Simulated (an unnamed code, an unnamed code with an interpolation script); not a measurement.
## KRb2BiF6 (Fm-3m): what limits a Wannier interpolation of GW

Wanted: errors and cost of interpolated bands of KRb2BiF6 (Fm-3m) under coarser or faulty settings.

Program: the unnamed code. Level of theory: maximally localised Wannier functions, LDA, plane waves, PAW; PAW set soft_1. Results are calculated unless marked as measured.

## (1) Starting point

It takes space group Fm-3m (No. 225, cubic). Conventional cell: a = 9.369 Å, b = 9.369 Å, c = 9.369 Å, α = 90.00°, β = 90.00°, γ = 90.00°. Nearest to K lie 6 F at 2.48 Å. Nearest to Rb lie 12 F at 3.32 Å. Nearest to Bi lie 6 F at 2.20 Å. F has 1 Bi at 2.20 Å and 1 K at 2.48 Å and 4 Rb at 3.32 Å nearest. Farther neighbours and most contacts between anions are not listed.

The cell and positions come from the Crystallography Open Database and are kept as given unless a step says otherwise. Spin-orbit coupling is left out unless a step names it.

## (2) Wannier model on 8×8×8

Input file input.yaml:

```yaml
crystal:
  lattice:
    - [0.0, 4.6845, 4.6845]
    - [4.6845, 0.0, 4.6845]
    - [4.6845, 4.6845, 0.0]
  atoms:
    - { symbol: K, position: [0.5, 0.5, 0.5] }
    - { symbol: Rb, position: [0.25, 0.25, 0.25] }
    - { symbol: Rb, position: [0.75, 0.75, 0.75] }
    - { symbol: Bi, position: [0.0, 0.0, 0.0] }
    - { symbol: F, position: [0.765, 0.235, 0.235] }
    - { symbol: F, position: [0.235, 0.765, 0.235] }
    - { symbol: F, position: [0.235, 0.765, 0.765] }
    - { symbol: F, position: [0.765, 0.235, 0.765] }
    - { symbol: F, position: [0.235, 0.235, 0.765] }
    - { symbol: F, position: [0.765, 0.765, 0.235] }
kpoints:
  mp_grid: { grid: [4, 4, 4] }
hamiltonian:
  xc: lda
  pseudopotentials: { kind: paw, paw: { folder: soft_1 }, xc_functional: pbe }
scf:
  occupations: { method: fixed }
  n_extra_bands: 109
output:
  wannier:
    kmesh: [8, 8, 8]
    projections:
      - { species: Bi, l: p, shell: 6 }
      - { species: F, l: p, shell: 2 }
      - { species: Rb, l: s, shell: 5 }
    minimise: true
    write_hr: true
    seedname: w
    conv_tol: 1.0e-06
    max_iter: 20000
    stability_check: false
    disentanglement:
      window: [-0.31, 12.62]
      frozen_window: [-0.31, 9.62]
      conv_tol: 1.0e-08
```

On the command line:

```
dft run input.yaml --threads 2 --pin off --max-ram 92160MiB --backend cuda --events-out ev --progress --plain --runs-dir out --devices 1 --max-vram 13GiB
```

Numbers of over 12 decimals in the logs are rounded to 6 here.

Log:

```text
scf.n_extra_bands = 109 over 42 filled bands (N_el = 84.0): the run solves 151 bands
GPUs: using 1 of 1 available (devices: 1).
Engine: dft, x86_64-unknown-linux-gnu
Pseudopotentials: kind: paw
Pseudopotential: K, paw, valence charge 9, recommended cutoff 420 eV (normal), soft_1/K.paw
Pseudopotential: Rb, paw, valence charge 9, recommended cutoff 420 eV (normal), soft_1/Rb.paw
Pseudopotential: Bi, paw, valence charge 15, recommended cutoff 420 eV (normal), soft_1/Bi.paw
Pseudopotential: F, paw, valence charge 7, recommended cutoff 420 eV (normal), soft_1/F.paw
Functional definition: SPW92
  exchange = slater_x
  correlation = pw_c
device memory: the entry about to start is reckoned to put 3.6 GiB on a device that reports 58.5 GiB free (of which the cap on the GPU budget leaves the run 13.0 GiB)
GPU FFT provider: cuFFT
GPU libraries: cuBLAS 13.8.2, cuFFT 12.4.0, cuSOLVER 12.3.4
Crystal: 10 atoms, lattice volume = 205.598 Å³
Basis set: ecut = 420 eV, 4015 PW (Γ)
Bands: 151, of which v1, the nominal top of the filled ones, is band 42 counted from 1 (41 counted from 0)
Symmetry: 48 space group operations
Space group: Fm-3m (ITA 225), of the structure as read, at distance tolerance 5.9e-5 Å
k-points: 8 of 64
Non-local potential: K, projectors of the file, l = 0: 3, l = 1: 2, l = 2: 2
Non-local potential: Rb, projectors of the file, l = 0: 3, l = 1: 2, l = 2: 2
Non-local potential: Bi, projectors of the file, l = 0: 2, l = 1: 2, l = 2: 2, l = 3: 1
Non-local potential: F, projectors of the file, l = 0: 2, l = 1: 2, l = 2: 1
PAW form: soft (Blöchl's): semilocal exchange-correlation on the pseudo side does not see the compensation charge
PAW frozen core: K, regenerated for the run's functional, and the local potential with it (the file was generated under x = pbe(κ = 0.804, μ = 0.219515), c = pbe(β = 0.066725))
PAW frozen core: Rb, regenerated for the run's functional, and the local potential with it (the file was generated under x = pbe(κ = 0.804, μ = 0.219515), c = pbe(β = 0.066725))
PAW frozen core: Bi, regenerated for the run's functional, and the local potential with it (the file was generated under x = pbe(κ = 0.804, μ = 0.219515), c = pbe(β = 0.066725))
PAW frozen core: F, regenerated for the run's functional, and the local potential with it (the file was generated under x = pbe(κ = 0.804, μ = 0.219515), c = pbe(β = 0.066725))
PAW one-centre angular grid: K, 110 points (default); XC on 64 Gauss nodes
PAW one-centre angular grid: Rb, 110 points (default); XC on 64 Gauss nodes
PAW one-centre angular grid: Bi, 590 points (default); XC on 64 Gauss nodes
PAW one-centre angular grid: F, 110 points (default); XC on 64 Gauss nodes
[...]
SCF iter   3: F=—  HF=-24697.527289 eV  |F-HF|=—  |Δ(HF+E_count)|=    2.63e0  Δρ=1.44e-2  dr2=5.33e-1  ethr=3.10e-3  ⟨swp⟩=2.0  Hψ=1730  notcnv=0  defer=830
SCF iter   4: F=—  HF=-24697.417382 eV  |F-HF|=—  |Δ(HF+E_count)|=   1.10e-1  Δρ=4.52e-3  dr2=3.60e-2  ethr=6.34e-4  ⟨swp⟩=2.0  Hψ=823  notcnv=0  defer=849
SCF iter   5: F=—  HF=-24697.415741 eV  |F-HF|=—  |Δ(HF+E_count)|=   1.64e-3  Δρ=1.39e-3  dr2=3.17e-3  ethr=4.29e-5  ⟨swp⟩=2.8  Hψ=559  notcnv=0  defer=850
SCF iter   6: F=—  HF=-24697.415279 eV  |F-HF|=—  |Δ(HF+E_count)|=   4.63e-4  Δρ=3.36e-4  dr2=2.43e-4  ethr=3.77e-6  ⟨swp⟩=2.0  Hψ=546  notcnv=0  defer=850
SCF iter   7: F=—  HF=-24697.415223 eV  |F-HF|=—  |Δ(HF+E_count)|=   5.56e-5  Δρ=5.11e-5  dr2=7.15e-6  ethr=2.89e-7  ⟨swp⟩=2.0  Hψ=524  notcnv=0  defer=834
SCF iter   8: F=—  HF=-24697.415467 eV  |F-HF|=—  |Δ(HF+E_count)|=   2.44e-4  Δρ=1.04e-5  dr2=2.48e-7  ethr=8.51e-9  ⟨swp⟩=2.1  Hψ=1308  notcnv=0  defer=828
SCF iter   9: F=-24697.415467 eV  HF=-24697.415467 eV  |F-HF|=5.86e-9  |Δ(HF+E_count)|=   2.03e-8  Δρ=2.10e-6  dr2=1.24e-8  ethr=1.19e-10  ⟨swp⟩=12.5  Hψ=9789  notcnv=0
SCF 1 converged in 9 iterations: F = -24697.415467 eV  dr2 = 1.24e-8
[...]
device memory: the entry about to start is reckoned to put 4.2 GiB (of the 4.3 GiB reckoned in all, the device holds 0.1 GiB already) on a device that reports 58.4 GiB free (of which the cap on the GPU budget leaves the run 12.9 GiB)
NSCF: frozen V_eff on 8 k-points
[...]
device memory: the entry about to start is reckoned to put 3.1 GiB on a device that reports 58.5 GiB free (of which the cap on the GPU budget leaves the run 13.0 GiB)
NSCF: frozen V_eff on 32 k-points
the Wannier pass solved 32 of the 512 points of its mesh, and has the states at the others by symmetry: states obtained by the crystal's operations at points that were solved too leave a residual of 4.38e-13 eV (read by the count's bands and the next), within 5.56e-6 eV
SCF converged after 9 iterations
Free energy (F): -24697.415467 eV
Harris-Foulkes:  -24697.415467 eV  (|F-HF|=5.86e-9)
Internal energy: -24697.415467 eV  (E = F + TS)
E sigma→0 (E₀):  -24697.415467 eV
Fermi energy:    3.274018 eV
--- Per-component energies (eV) ---
  E_band       = -642.409662
  E_kinetic    = 2048.676675
  E_local      = -7456.695625  (includes V_loc(G=0)·N_el)
  E_nonlocal   = 1349.069006
  E_hartree    = 2704.230980
  E_xc         = -985.054612
  E_vxc        = -1143.132138  (∫ρ·V_xc dr)
  E_paw        = -17296.499129  (= ΣΔE_a)
  E_vpaw       = -848.786574  (= ΣTr[D̂ρ^β])
  E_aug_tail   = 0.004367  (compensation charges beyond the density's cutoff)
  E_ewald      = -5062.621836
  E_core_change = 1.474707  (= ΣΔE_core)
  E_smearing   = -0.000000  (= −TS)
  E_closure    = 0.000000  (closes the sum)
  Σ components = -24697.415467   (vs F -24697.415467, Δ=0.00e0)
--- Band table (eV; the first three rows and the last of 8) ---
  k-point 0: bands = [... 38 lower, 0.9351, 0.9351, 0.9351, 2.7619, 7.6231, 8.4877, 8.4877, 8.4877, ... 105 higher]
  k-point 1: bands = [... 38 lower, 0.8718, 0.8718, 0.8938, 3.0313, 7.6970, 8.6184, 8.6184, 8.9031, ... 105 higher]
  k-point 2: bands = [... 38 lower, 0.8147, 0.8147, 0.8354, 3.2740, 7.8447, 8.7574, 8.7574, 9.2351, ... 105 higher]
  k-point 7: bands = [... 38 lower, 0.6368, 0.8244, 0.8244, 3.1331, 8.4754, 8.4754, 8.7659, 10.2988, ... 105 higher]
```

Elapsed: 31 s, on 1 × NVIDIA H100 80GB HBM3 (shared by 6 runs) with 2 threads of AMD EPYC 7R13 (Zen 3), shared host; peak memory 2.5 GiB.

The run ended with an error after its SCF cycle had converged; no result of it is taken.

## (3) Wannier model on 8×8×8

Changes to input.yaml since step 2:

```diff
@@ -30,2 +30,3 @@
       - { species: F, l: p, shell: 2 }
+      - { species: K, l: s, shell: 4 }
       - { species: Rb, l: s, shell: 5 }
@@ -38,3 +39,3 @@
     disentanglement:
-      window: [-0.31, 12.62]
+      window: [-0.31, 31.05]
       frozen_window: [-0.31, 9.62]
```

Log:

```text
scf.n_extra_bands = 109 over 42 filled bands (N_el = 84.0): the run solves 151 bands
GPUs: using 1 of 1 available (devices: 1).
Engine: dft, x86_64-unknown-linux-gnu
Pseudopotentials: kind: paw
Pseudopotential: K, paw, valence charge 9, recommended cutoff 420 eV (normal), soft_1/K.paw
Pseudopotential: Rb, paw, valence charge 9, recommended cutoff 420 eV (normal), soft_1/Rb.paw
Pseudopotential: Bi, paw, valence charge 15, recommended cutoff 420 eV (normal), soft_1/Bi.paw
Pseudopotential: F, paw, valence charge 7, recommended cutoff 420 eV (normal), soft_1/F.paw
Functional definition: SPW92
  exchange = slater_x
  correlation = pw_c
device memory: the entry about to start is reckoned to put 3.6 GiB on a device that reports 59.0 GiB free (of which the cap on the GPU budget leaves the run 13.0 GiB)
GPU FFT provider: cuFFT
GPU libraries: cuBLAS 13.8.2, cuFFT 12.4.0, cuSOLVER 12.3.4
Crystal: 10 atoms, lattice volume = 205.598 Å³
Basis set: ecut = 420 eV, 4015 PW (Γ)
Bands: 151, of which v1, the nominal top of the filled ones, is band 42 counted from 1 (41 counted from 0)
Symmetry: 48 space group operations
Space group: Fm-3m (ITA 225), of the structure as read, at distance tolerance 5.9e-5 Å
k-points: 8 of 64
Non-local potential: K, projectors of the file, l = 0: 3, l = 1: 2, l = 2: 2
Non-local potential: Rb, projectors of the file, l = 0: 3, l = 1: 2, l = 2: 2
Non-local potential: Bi, projectors of the file, l = 0: 2, l = 1: 2, l = 2: 2, l = 3: 1
Non-local potential: F, projectors of the file, l = 0: 2, l = 1: 2, l = 2: 1
[...]
Wannier search: line search 200 of at most 20000: gauge-dependent spread (as the search counts it) 43.8766601 Å², largest recent change 1.9e-2 Å² against conv_tol 1.0e-6 Å², 0 stops escaped
Wannier search: line search 300 of at most 20000: gauge-dependent spread (as the search counts it) 43.4099339 Å², largest recent change 8.9e-3 Å² against conv_tol 1.0e-6 Å², 0 stops escaped
Wannier search: line search 400 of at most 20000: gauge-dependent spread (as the search counts it) 41.0144489 Å², largest recent change 1.4e-1 Å² against conv_tol 1.0e-6 Å², 0 stops escaped
Wannier search: line search 500 of at most 20000: gauge-dependent spread (as the search counts it) 39.2218434 Å², largest recent change 5.6e-3 Å² against conv_tol 1.0e-6 Å², 0 stops escaped
Wannier search: line search 600 of at most 20000: gauge-dependent spread (as the search counts it) 38.7980040 Å², largest recent change 4.3e-3 Å² against conv_tol 1.0e-6 Å², 0 stops escaped
Wannier search: line search 700 of at most 20000: gauge-dependent spread (as the search counts it) 38.6070418 Å², largest recent change 2.3e-3 Å² against conv_tol 1.0e-6 Å², 0 stops escaped
[...]
Wannier search: line search 2200 of at most 20000: gauge-dependent spread (as the search counts it) 30.1747675 Å², largest recent change 1.3e-1 Å² against conv_tol 1.0e-6 Å², 0 stops escaped
Wannier search: line search 2300 of at most 20000: gauge-dependent spread (as the search counts it) 20.1047001 Å², largest recent change 1.5e0 Å² against conv_tol 1.0e-6 Å², 0 stops escaped
Wannier search: line search 2400 of at most 20000: gauge-dependent spread (as the search counts it) 4.0544734 Å², largest recent change 8.5e-4 Å² against conv_tol 1.0e-6 Å², 0 stops escaped
Wannier search: line search 2500 of at most 20000: gauge-dependent spread (as the search counts it) 4.0501185 Å², largest recent change 2.2e-6 Å² against conv_tol 1.0e-6 Å², 0 stops escaped
[key lines of the parts left out:]
SCF converged after 9 iterations
Free energy (F): -24697.415467 eV
Fermi energy:    3.274018 eV
```

It took 6.4 min on 1 × NVIDIA H100 80GB HBM3 (shared by 6 runs) with 2 threads; peak memory 3.2 GiB.

The run stopped after its SCF cycle had converged; no result of it is taken.

## (4) Wannier model on 8×8×8

Localised functions give a small Hamiltonian that interpolates between mesh points at no cost.

Changes to input.yaml since step 3:

```diff
@@ -30,3 +30,2 @@
       - { species: F, l: p, shell: 2 }
-      - { species: K, l: s, shell: 4 }
       - { species: Rb, l: s, shell: 5 }
@@ -39,4 +38,4 @@
     disentanglement:
-      window: [-0.31, 31.05]
-      frozen_window: [-0.31, 9.62]
+      window: [-1.48, 12.62]
+      frozen_window: [-1.48, 9.62]
       conv_tol: 1.0e-08
```

Log:

```text
[...]
GPUs: using 1 of 1 available (devices: 1).
[...]
GPU FFT provider: cuFFT
GPU libraries: cuBLAS 13.8.2, cuFFT 12.4.0, cuSOLVER 12.3.4
Crystal: 10 atoms, lattice volume = 205.598 Å³
Basis set: ecut = 420 eV, 4015 PW (Γ)
Bands: 151, of which v1, the nominal top of the filled ones, is band 42 counted from 1 (41 counted from 0)
Symmetry: 48 space group operations
[...]
k-points: 8 of 64
[...]
GPU buffer pool allocated for 91125 grid points (all kernels)
[...]
SCF iter   1: F=—  HF=-24708.976116 eV  |F-HF|=—  |Δ(HF+E_count)|=         —  Δρ=1.48e-1  dr2=4.03e1  ethr=3.10e-3  ⟨swp⟩=4.2  Hψ=4278  notcnv=0  defer=813
[...]
SCF iter   9: F=-24697.415467 eV  HF=-24697.415467 eV  |F-HF|=5.86e-9  |Δ(HF+E_count)|=   2.03e-8  Δρ=2.10e-6  dr2=1.24e-8  ethr=1.19e-10  ⟨swp⟩=12.5  Hψ=9789  notcnv=0
SCF 1 converged in 9 iterations: F = -24697.415467 eV  dr2 = 1.24e-8
[...]
NSCF: frozen V_eff on 8 k-points
[...]
SCF converged after 9 iterations
Free energy (F): -24697.415467 eV
[...]
Internal energy: -24697.415467 eV  (E = F + TS)
E sigma→0 (E₀):  -24697.415467 eV
Fermi energy:    3.274018 eV
[...]
--- Band table (eV; the first three rows and the last of 8) ---
  k-point 0: bands = [... 38 lower, 0.9351, 0.9351, 0.9351, 2.7619, 7.6231, 8.4877, 8.4877, 8.4877, ... 105 higher]
  k-point 1: bands = [... 38 lower, 0.8718, 0.8718, 0.8938, 3.0313, 7.6970, 8.6184, 8.6184, 8.9031, ... 105 higher]
  k-point 2: bands = [... 38 lower, 0.8147, 0.8147, 0.8354, 3.2740, 7.8447, 8.7574, 8.7574, 9.2351, ... 105 higher]
  k-point 7: bands = [... 38 lower, 0.6368, 0.8244, 0.8244, 3.1331, 8.4754, 8.4754, 8.7659, 10.2988, ... 105 higher]
[...]
```

Elapsed: 31 s, on 1 × NVIDIA H100 80GB HBM3 (shared by 6 runs) with 2 threads; peak memory 2.5 GiB.

Numbers from this step:

* gauge-invariant spread: 42.89 Å²
* diagonal spread: 0.1027 Å²
* off-diagonal spread: 2.053 Å²
* total spread: 45.05 Å²
* least projectability: 0.4528
* localisation steps: 67
* disentanglement steps: 118
* r.m.s. interpolation error: 5.19e-4 eV
* r.m.s. error near the gap: 0.001139 eV

Near the gap the model misses directly solved bands by 1.1 meV r.m.s. and by 12 meV at most in the window tested. This tests the starting bands, not the corrections carried with them.

Frozen up to 6.35 eV; above it the model need not follow the bands. Electronic bands along the path, in eV, zero at the valence-band top:

| point | band 39 | band 40 | band 41 | band 42 | band 43 | band 44 | band 45 | band 46 |
| --- | --- | --- | --- | --- | --- | --- | --- | --- |
| Γ | -2.34 | -2.34 | -2.34 | -0.51 | 4.35 | 5.21 | 5.21 | 5.21 |
| halfway | -2.46 | -2.46 | -2.34 | -0.26 | 4.45 | 5.44 | 5.44 | 5.90 |
| X | -2.63 | -2.63 | -2.35 | -0.25 | 4.82 | 5.70 | 5.70 | 6.71 |
| halfway | -2.62 | -2.61 | -2.36 | -0.22 | 4.87 | 5.56 | 5.69 | 6.80 |
| U | -2.58 | -2.55 | -2.39 | -0.15 | 5.01 | 5.26 | 5.65 | 6.87 |
| jump to K | -2.58 | -2.55 | -2.39 | -0.15 | 5.01 | 5.26 | 5.65 | 6.87 |
| halfway | -2.44 | -2.42 | -2.39 | -0.18 | 4.49 | 5.37 | 5.39 | 5.88 |
| Γ | -2.34 | -2.34 | -2.34 | -0.51 | 4.35 | 5.21 | 5.21 | 5.21 |
| halfway | -2.40 | -2.40 | -2.38 | -0.24 | 4.42 | 5.34 | 5.34 | 5.63 |
| L | -2.46 | -2.46 | -2.44 | 0.00 | 4.57 | 5.48 | 5.48 | 5.96 |
| halfway | -2.54 | -2.46 | -2.45 | -0.07 | 4.82 | 5.29 | 5.55 | 6.55 |
| W | -2.64 | -2.45 | -2.45 | -0.14 | 5.20 | 5.20 | 5.49 | 7.20 |
| halfway | -2.63 | -2.56 | -2.37 | -0.19 | 4.93 | 5.53 | 5.59 | 6.90 |
| X | -2.63 | -2.63 | -2.35 | -0.25 | 4.82 | 5.70 | 5.70 | 6.71 |

The same for Kohn-Sham, solved directly:

| point | band 39 | band 40 | band 41 | band 42 | band 43 | band 44 | band 45 | band 46 |
| --- | --- | --- | --- | --- | --- | --- | --- | --- |
| Γ | -2.34 | -2.34 | -2.34 | -0.51 | 4.35 | 5.21 | 5.21 | 5.21 |
| X | -2.63 | -2.63 | -2.35 | -0.25 | 4.82 | 5.70 | 5.70 | 6.64 |
| U | -2.58 | -2.55 | -2.39 | -0.15 | 5.01 | 5.26 | 5.65 | 6.73 |
| K | -2.58 | -2.55 | -2.39 | -0.15 | 5.01 | 5.26 | 5.65 | 6.73 |
| Γ | -2.34 | -2.34 | -2.34 | -0.51 | 4.35 | 5.21 | 5.21 | 5.21 |
| L | -2.46 | -2.46 | -2.44 | 0.00 | 4.57 | 5.48 | 5.48 | 5.96 |
| W | -2.64 | -2.45 | -2.45 | -0.14 | 5.20 | 5.20 | 5.49 | 7.02 |
| X | -2.63 | -2.63 | -2.35 | -0.25 | 4.82 | 5.70 | 5.70 | 6.64 |

(Continued in part 2 of 2.)

[Paths, hosts, dates, memory and timing lines, banners, echoed tables and standing remarks are left out of the program output.]

[Logs are printed without paths, hosts, clocks, repeated set-up lines and the standing remarks that a program may print on its own settings, such as how far it seeks lower states.]

[Runs of the session that timed out or met a known fault of the program may be left out.]

[Hosts, paths, dates, database ids (printed as entryN), source tags and the programs' standing remarks are cut or masked in the printed files.]
